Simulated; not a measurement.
**Te2Os (1T sheet): how robust is the cRPA U?**

Wanted: the sensitivity and cost of U and J for Te2Os (1T sheet).

Method: constrained RPA on PBE, plane waves, PAW.

Most raw output is cut from this account.

## 1. Set-up

The cell holds 3 atoms: 1 Os and 2 Te. Cell: a = 3.863 Å, b = 3.863 Å, c = 30.489 Å, α = 90.0°, β = 90.0°, γ = 120.0°. Vacuum lies along c.

The structure was relaxed with PBE. The structure was generated from a model, not taken from a measurement. The runs that relaxed it are not among those shown. The program's search for lower electronic states was switched off, so nothing shows that the state found is the lowest. Spin-orbit coupling is left out unless a step names it. The default PAW set here is soft_2. Its files were made with PBE. The Coulomb interaction is cut off across the vacuum.

## 2. Base: Os t2g + anion p, bands v8 to c1, 6×6×1 mesh, medium accuracy

Constrained RPA screens the interaction with every transition except those inside the target bands, which a later many-body model would treat itself.

File input.yaml:

```yaml
crystal:
  lattice:
    - [0.0, 2.73149935, 2.73149935]
    - [2.73149935, -2.73149935, 0.0]
    - [17.60259385, 17.60259385, -17.60259385]
  atoms:
    - { symbol: Os, position: [0.0, 0.0, 0.3172382753] }
    - { symbol: Te, position: [0.3333333333, 0.6666666667, 0.3661096691] }
    - { symbol: Te, position: [0.6666666667, 0.3333333333, 0.2683668815] }
  periodic: [true, true, false]
kpoints:
  mp_grid: { grid: [6, 6, 1] }
hamiltonian:
  xc: pbe
scf:
  occupations: { method: gaussian, width: 0.08 }
  n_extra_bands: 19
  max_iter: 150
  lower_state_search: "off"
output:
  crpa:
    kmesh: [6, 6, 1]
    target_bands: [v8, c1]
    projections:
      - { species: Os, l: d, shell: 5, orbitals: [dxz, dyz, dxy] }
      - { species: Te, l: p, shell: 5 }
  local_orbitals:
    kmesh: [12, 12, 1]
    orbitals:
      - { species: Os, l: d, shell: 5, orbitals: [dxz, dyz, dxy] }
      - { species: Te, l: p, shell: 5 }
    window: { bands: [v8, c1] }
    seedname: lo
```

Started as:

```bash
dft run input.yaml --threads 8 --pin off --max-ram 14745MiB --backend cpu --events-out ev --progress --plain --runs-dir out
```

Elapsed: 5.3 min, on 8 threads of Arm Neoverse V2, shared host; peak memory 3.3 GiB; 41 min of CPU time.

This step gave:

* U: 3.314 eV
* U prime (inter-orbital): 2.551 eV
* J: 0.3641 eV
* bare V: 13.07 eV
* bare J: 0.5269 eV
* stated bound on U: 0.005857 eV
* U over bare V: 0.2536
* electrons in the window: 16.00
* head of the constrained inverse dielectric matrix: 0.5755
* least eigenvalue of the projection's overlap: 0.2911
* target functions: 9
* bands in the sums: 50
* r.m.s. miss of the model bands: 0.001374 eV
* width of the target bands: 6.489 eV
* weight of the projected orbitals in the window: 0.9378

On the Os t2g shell, screening brings the on-site interaction from 13.1 eV down to U = 3.31 eV.

## 3. Changed: 3×3×1 mesh

input.yaml: that of step 2 with these lines changed.

```diff
@@ -21,3 +21,3 @@
   crpa:
-    kmesh: [6, 6, 1]
+    kmesh: [3, 3, 1]
     target_bands: [v8, c1]
@@ -26,8 +26 @@
       - { species: Te, l: p, shell: 5 }
-  local_orbitals:
-    kmesh: [12, 12, 1]
-    orbitals:
-      - { species: Os, l: d, shell: 5, orbitals: [dxz, dyz, dxy] }
-      - { species: Te, l: p, shell: 5 }
-    window: { bands: [v8, c1] }
-    seedname: lo
```

Run time: 44 s. Hardware: 8 threads; peak memory 3.1 GiB.

This step gave:

* U: 3.416 eV
* U prime (inter-orbital): 2.645 eV
* J: 0.3692 eV
* bare V: 13.19 eV
* bare J: 0.5308 eV
* stated bound on U: 0.007124 eV
* U over bare V: 0.2589
* electrons in the window: 16.00
* head of the constrained inverse dielectric matrix: 0.5625
* least eigenvalue of the projection's overlap: 0.2911
* target functions: 9
* bands in the sums: 50
* width of the target bands: 6.489 eV
* weight of the projected orbitals in the window: 0.9378

On the Os t2g shell, screening brings the on-site interaction from 13.2 eV down to U = 3.42 eV.

## 4. Changed: smooth pair densities

input.yaml: that of step 3 with these lines changed.

```diff
@@ -21,3 +21,3 @@
   crpa:
-    kmesh: [3, 3, 1]
+    kmesh: [6, 6, 1]
     target_bands: [v8, c1]
@@ -26 +26,2 @@
       - { species: Te, l: p, shell: 5 }
+    pair_densities: pseudo
```

Wall time 4.9 min (8 threads); peak memory 3.2 GiB.

Numbers from this step:

| Property | Result |
| --- | --- |
| U | 3.333 eV |
| U prime (inter-orbital) | 2.548 eV |
| J | 0.3746 eV |
| bare V | 13.07 eV |
| bare J | 0.5269 eV |
| stated bound on U | 0.003505 eV |
| U over bare V | 0.2551 |
| electrons in the window | 16.00 |
| head of the constrained inverse dielectric matrix | 0.5758 |
| least eigenvalue of the projection's overlap | 0.2911 |
| target functions | 9 |
| bands in the sums | 50 |
| width of the target bands | 6.489 eV |
| weight of the projected orbitals in the window | 0.9378 |

On the Os t2g shell, screening brings the on-site interaction from 13.1 eV down to U = 3.33 eV.

## 5. Changed: accuracy low

input.yaml: that of step 4 with these lines changed.

```diff
@@ -26,2 +26,2 @@
       - { species: Te, l: p, shell: 5 }
-    pair_densities: pseudo
+    accuracy: low
```

Wall time 4.7 min (8 threads); peak memory 3.3 GiB.

Numbers from this step:

- U: 3.314 eV
- U prime (inter-orbital): 2.551 eV
- J: 0.3640 eV
- bare V: 13.07 eV
- bare J: 0.5269 eV
- stated bound on U: 0.05389 eV
- U over bare V: 0.2536
- electrons in the window: 16.00
- head of the constrained inverse dielectric matrix: 0.5755
- least eigenvalue of the projection's overlap: 0.2911
- target functions: 9
- bands in the sums: 50
- width of the target bands: 6.489 eV
- weight of the projected orbitals in the window: 0.9378

On the Os t2g shell, screening brings the on-site interaction from 13.1 eV down to U = 3.31 eV.

## 6. Side by side

Times are wall times on 8 threads of Arm Neoverse V2, shared host, good to a factor of about two.

| run | bare V (eV) | U (eV) | J (eV) | bound on U (eV) | width (eV) | time |
| --- | --- | --- | --- | --- | --- | --- |
| target window | 13.07 | 3.314 | 0.364 | 0.0059 | 6.49 | 5.3 min |
| 3×3×1 mesh | 13.19 | 3.416 | 0.369 | 0.0071 | 6.49 | 44 s |
| smooth pair densities | 13.07 | 3.333 | 0.375 | 0.0035 | 6.49 | 4.9 min |
| accuracy low | 13.07 | 3.314 | 0.364 | 0.0539 | 6.49 | 4.7 min |

## 7. Results

```yaml
target_window: U 3.31 eV, J 0.36 eV
3x3x1_mesh: U 3.42 eV, J 0.37 eV
smooth_pair_densities: U 3.33 eV, J 0.37 eV
accuracy_low: U 3.31 eV, J 0.36 eV
```

**Reading.** 3×3×1 mesh moves U by +0.10 eV at 0.14 times the time. Smooth pair densities moves U by +0.02 eV. Accuracy low moves U by +0.00 eV (within the solver's bounds, for the mean over orbitals). The printed bound covers the solver alone, not the mesh, and no denser mesh than the base was run. The parent state is non-magnetic and the interaction static (zero frequency); U depends on the window and the orbitals, so it belongs to this model alone. Spin-orbit coupling, which is strong for atoms this heavy, is left out. A window that holds the anion p bands defines a model with explicit ligands; its U belongs to that model and is not the U of DFT+U.

[Paths, hosts, dates, memory and timing lines, banners, echoed tables and standing remarks are left out of the program output.]

[Logs are printed without paths, hosts, clocks, repeated set-up lines and the standing remarks that a program may print on its own settings, such as how far it seeks lower states.]

[Runs of the session that timed out or met a known fault of the program may be left out.]

[Hosts, paths, dates, database ids (printed as entryN), source tags and the programs' standing remarks are cut or masked in the printed files.]
